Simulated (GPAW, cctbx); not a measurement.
# Bonding in SrCdPF as X-rays see it

Aim: compute the bonding part of the density of SrCdPF, find which reflections carry it, and see how it biases an ordinary refinement.

The start was made by putting kin elements into a known structure type; the compound need not exist, or be stable, in this form. All numbers below are calculated.

## Step 1: Relax the structure

The density hangs on the geometry, so cell and atoms are relaxed first, with the symmetry held. The cutoff is set higher than for the density because stress converges slowly with plane waves.

Settings: GPAW 26.7.0, PBE, 900 eV, 5×5×2 k-points (along the axes of the calculation cell), Fermi–Dirac width 0.1 eV, BFGS to 0.03 eV/Å.

```text
cell
1.0
     4.332000000    0.000000000    0.000000000
     0.000000000    4.332000000    0.000000000
     0.000000000    0.000000000    9.430000000
Cd Sr P F
2 2 2 2
Direct
0.000000000 0.000000000 0.500000000
0.500000000 0.500000000 0.500000000
0.500000000 0.000000000 0.153500000
0.000000000 0.500000000 0.846500000
0.500000000 0.000000000 0.658400000
0.000000000 0.500000000 0.341600000
0.000000000 0.000000000 0.000000000
0.500000000 0.500000000 0.000000000
```

```console
$ OMP_NUM_THREADS=1 mpirun -n 4 gpaw python run.py > gpaw.log
```

```text
BFGS:    0      -33.694566        1.348933
BFGS:    1      -33.747555        1.204942
BFGS:    2      -33.985440        0.386058
BFGS:    3      -34.003169        0.384533
...
BFGS:   16      -34.064627        0.041492
BFGS:   17      -34.065080        0.040666
BFGS:   18      -34.065526        0.018914
cell  4.2410 4.2410 9.1432  90.00 90.00 90.00
volume 164.450 A^3, largest force 0.020 eV/A, largest stress 0.02 GPa
```

After 18 steps the volume has changed by -7.1 % and the energy by -0.371 eV; the largest stress left is 0.02 GPa. It took 6.9 min on 4 cores of Arm Neoverse V2 (shared host), peak memory 1.9 GiB.

Relaxed structure: P4/nmm (no. 129, origin choice 1), a = 4.2410 Å, b = 4.2410 Å, c = 9.1432 Å, α = 90.00°, β = 90.00°, γ = 90.00°.

| atom | mult. | x | y | z |
| --- | --- | --- | --- | --- |
| Cd1 | 2 | 0 | 0 | 1/2 |
| Sr1 | 2 | 1/2 | 0 | 0.1488 |
| P1 | 2 | 1/2 | 0 | 0.6843 |
| F1 | 2 | 0 | 0 | 0 |

## Step 2: Density and charge transfer

X-rays see the whole electron density, so the PAW density is rebuilt with its core regions. Subtracting spherical free atoms from the same code cancels the cores and leaves the deformation density Δρ, the part due to bonding.

Settings: PBE, 550 eV, 6×6×3 k-points (along the axes of the calculation cell), Fermi–Dirac width 0.1 eV; primitive cell of 8 atoms.

```console
$ OMP_NUM_THREADS=1 mpirun -n 4 gpaw python run.py > gpaw.log
```

```text
|iter:   1|       0s |  -36.476426 | -0.16 |       |
|iter:   2|       2s |  -35.724519 | -1.62 | -1.11 |
|iter:   3|       4s |  -33.909928 | -0.70 | -1.17 |
...
|iter:   8|      13s |  -33.888155c| -5.69 | -3.41 |
|iter:   9|      14s |  -33.888163c| -6.80 | -3.81 |
|iter:  10|      16s |  -33.888164c| -7.97c| -4.37c|
```

```text
grid (48, 48, 100)  electrons 220.000  moved by bonding 1.828 e
deformation density beyond 0.5 A of the nuclei: max 0.163, min -0.082 e/A^3
atom        x       y       z   Voronoi charge  moment
Cd1    0.0000  0.0000  0.5000      0.260       0.00
Cd2    0.5000  0.5000  0.5000      0.260       0.00
Sr3    0.5000  0.0000  0.1488      0.226       0.00
Sr4    0.0000  0.5000  0.8512      0.226       0.00
P 5    0.5000  0.0000  0.6843     -0.375       0.00
P 6    0.0000  0.5000  0.3157     -0.375       0.00
F 7    0.0000  0.0000  0.0000     -0.111       0.00
F 8    0.5000  0.5000  0.0000     -0.111       0.00
mean inner potential of superposed free atoms 16.648 V
total magnetic moment 0.000 muB
```

Deformation density in a plane through the shortest contact of the Sr atom at the origin, in 0.01 e/Å³ (clipped at ±99); x from -1.6 to 4.1 Å, y from 2.4 down to -2.4 Å:

```text
 15   .   .  11   2  -2  -2  -1   1   2   3   3   2   1   0   0
 14   .   .  12   2  -2  -3  -2  -1   0   0   0  -1  -1  -1   0
  3  10  11   5  -1  -3  -3  -3  -2  -2  -2  -2  -2  -2  -2   0
 -2   1   2   0  -1  -3  -3  -4  -3  -2  -1  -1  -1  -2  -2  -1
 -2  -2  -1   1   2   1  -2  -3  -1   1   4   5   4   0  -2  -1
 -2  -2   1   0   .  -3   2  -1   1   5   8   .  13   3  -1  -2
 -2  -1   4  -5   .   .   2  -1   3  13   .   .   5   4  -1  -2
 -2  -1   2   0   .  -4   3  -1   1   7   9   .  15   4  -2  -3
 -2  -2  -1   2   4   3  -1  -2  -2   2   3   7   5   0  -3  -4
 -2  -2  -2  -2  -1  -1  -2  -3  -3  -1  -1   0   0  -1  -2  -3
 -1  -2  -2  -2  -2  -2  -2  -2  -3  -2  -3  -2   1   2   2   1
 -1  -1  -2  -2  -1  -1  -1   0  -2  -2  -2   0   2   .   .   1
  0  -1  -1  -1  -1  -1  -1   0  -1  -2  -2   1   1   .   .  -2
```

Atoms in or within 0.15 Å of the plane: Sr (3.6, -2.3), Sr (0.0, 0.0), F (2.5, 0.0), F (-1.1, 2.3) Å. Dots mark points within about 0.45 Å of a nucleus; large values next to them are atomic features.

P gains most (-0.38 e) and Cd loses most (+0.26 e), which isn't the order of electronegativity: valence and coordination count too, and Voronoi cells cut space at the midplane whatever the atoms' sizes. Such charges fall far short of formal ones, since overlapping free atoms already put density on their neighbours. Along the shortest contact from the Sr atom at the map's origin, Sr–F at 2.52 Å, Δρ is 0.00 e/Å³ at the midpoint and highest, +0.15, 1.89 Å from Sr (points within 0.5 Å of a nucleus left out): little piles up between the atoms, as in an ionic contact (the run has a band gap). At the midpoints of other shortest contacts it is +0.04 (Cd–P, 2.71 Å), 0.00 (Cd–Cd, 3.00 Å), -0.02 (F–F, 3.00 Å) and 0.00 (Sr–P, 3.37 Å) e/Å³. Point values carry grid noise of about 0.01 e/Å³. The run needed 10 iterations, 24 s.

## Step 3: Structure factors

The Fourier components of Δρ, added to those of the free atoms, give the static X-ray structure factors; the Mott–Bethe relation turns them into the Fourier components V of the potential that fast electrons feel.

```text
static structure factors of the conventional cell: F in electrons, V (Mott-Bethe) in volts
   h  k  l      d  |F| table  |F| free   |F| DFT   change   |V| free  |V| DFT  change %
   0  0  1  9.1432    44.307    44.326    44.095   -0.231     1.352    1.889     39.7
   0  0  2  4.5716    67.470    67.428    67.298   -0.130     2.248    2.324      3.4
   1  0  1  3.8473    30.793    30.845    30.483   -0.361     1.165    1.314     12.8
   1  0  2  3.1092    77.222    77.277    77.666    0.389     4.692    4.587     -2.2
   0  0  3  3.0477   105.824   105.863   104.967   -0.895     4.012    4.244      5.8
   1  1  0  2.9988    11.221    11.044    11.151    0.107     0.763    0.790      3.5
   1  1  1  2.8495    94.650    94.672    93.962   -0.710     3.716    3.877      4.3
   1  1  2  2.5075   123.073   122.914   123.342    0.428     5.923    5.848     -1.3
   1  0  3  2.4749    26.472    26.475    26.529    0.054     1.437    1.427     -0.6
   0  0  4  2.2858    38.522    38.353    38.694    0.341     1.512    1.463     -3.3
   1  1  3  2.1376    25.924    25.951    25.270   -0.681     1.107    1.193      7.8
   2  0  0  2.1205   161.945   161.751   161.832    0.082     7.300    7.290     -0.1
   2  0  1  2.0657    35.052    35.041    34.520   -0.521     1.173    1.235      5.3
   1  0  4  2.0121    50.114    50.131    50.010   -0.120     2.545    2.558      0.5
```

The largest X-ray change is -0.90 e on 003, 0.8 % of |F|. For electrons V goes as (Z − F)/g², so a change of F counts against Z − F, which is small at low angle and wherever the atoms' terms cancel: |V| of 001 moves by +39.7 % (1.35 to 1.89 V) against -0.5 % in |F|. The last three rows still change by up to 0.52 e; the table stops while the angles are still low. The tabulated Hartree–Fock atoms differ from the free DFT atoms by up to 0.19 e, so the choice of reference atom matters too.

## Step 4: The functional ladder

The same geometry is run with other functionals, to see whether the bonding signal is larger than the spread between approximations. Free atoms are LDA for LDA and PBE otherwise; meta-GGAs and hybrids keep PBE cores. Any other changed setting is in the row's label.

```
 run  ΔF 003 (e)  ΔF 111 (e)  ΔF 113 (e)  q(P) (e)  moved (e)  time
 PBE      -0.895      -0.710      -0.681    -0.375      1.828  24 s
 LDA      -0.851      -0.677      -0.644    -0.346      1.710  22 s
SCAN      -0.933      -0.727      -0.723    -0.406      1.978  59 s
```

At the base's settings ΔF(003) spans -0.933 to -0.851 e, a spread of 9 % of the PBE value; over the three listed reflections the spread is at most 12 %, so sign and size hold across the functionals. Times are from shared hosts.

## Step 5: Refining ordinary atoms against data with bonding

Routine crystallography fits spherical atoms. To see the bias, intensities are simulated from tabulated atoms plus the DFT change ΔF, so that bonding alone can misfit (10620 reflections of the full sphere, merged to the counts below, to 0.4 Å, 0.5 % proportional noise plus counting noise, assumed isotropic U as listed, Δρ smeared by the mean U) and refined with cctbx over different ranges.

| range | data | R1 | GooF | U Cd1 (true 0.0056) | U Sr1 (true 0.0061) | U P1 (true 0.0083) | U F1 (true 0.0096) | largest shift (Å) | Δρ max, min (e/Å³) |
| --- | --- | --- | --- | --- | --- | --- | --- | --- | --- |
| all data | 848 | 0.0043 | 1.01 | 0.0056 | 0.0061 | 0.0083 | 0.0096 | 0.0001 | 0.33, -0.31 |
| low resolution, d > 0.84 | 111 | 0.0029 | 1.30 | 0.0056 | 0.0062 | 0.0083 | 0.0097 | 0.0001 | 0.11, -0.08 |
| high order, d < 0.75 | 696 | 0.0049 | 0.95 | 0.0056 | 0.0061 | 0.0083 | 0.0096 | 0.0003 | 0.25, -0.30 |
| occupancies free, d > 0.7 | 184 | 0.0031 | 1.20 | 0.0056 | 0.0061 | 0.0083 | 0.0103 | 0.0002 | 0.12, -0.12 |

With all data GooF is 1.01, so at this noise the bonding hardly shows; the top residual peak lies 0.81 Å from Sr and 2.68 Å from P. No U is off by more than 3 s.u. at low resolution. With Cd1 held at 1 and the scale free, the other occupancies refine to Sr1 0.998(0.001), P1 0.999(0.002) and F1 1.013(0.004), on sites that are all full: they absorb part of the misfit, and only ratios to the fixed site mean anything.

## Step 6: Answer

Bonding moves 1.83 e in the primitive cell of SrCdPF and changes the structure factors of the conventional cell in the table above by at most 0.90 e (003, 0.8 %), and among reflections above 2 % of the strongest by up to 2.6 % (113). The shortest bond, Sr–F, has Δρ = 0.00 e/Å³ at its midpoint, which with the charge transfer marks a mainly ionic contact. At the base's settings ΔF(003) spans -0.933 to -0.851 e, a spread of 9 % of the PBE value; over the three listed reflections the spread is at most 12 %, so sign and size hold across the functionals. With all data GooF is 1.01, so at this noise the bonding hardly shows. Limits: static density, frozen cores, no spin–orbit coupling.

[Outputs are excerpts: Python notices, other lines and further rows are left out; steps that failed or that the build refused (PBEsol, TPSS) are not shown.]

[Logs are printed without paths, hosts, clocks, repeated set-up lines and the standing remarks that a program may print on its own settings, such as how far it seeks lower states.]
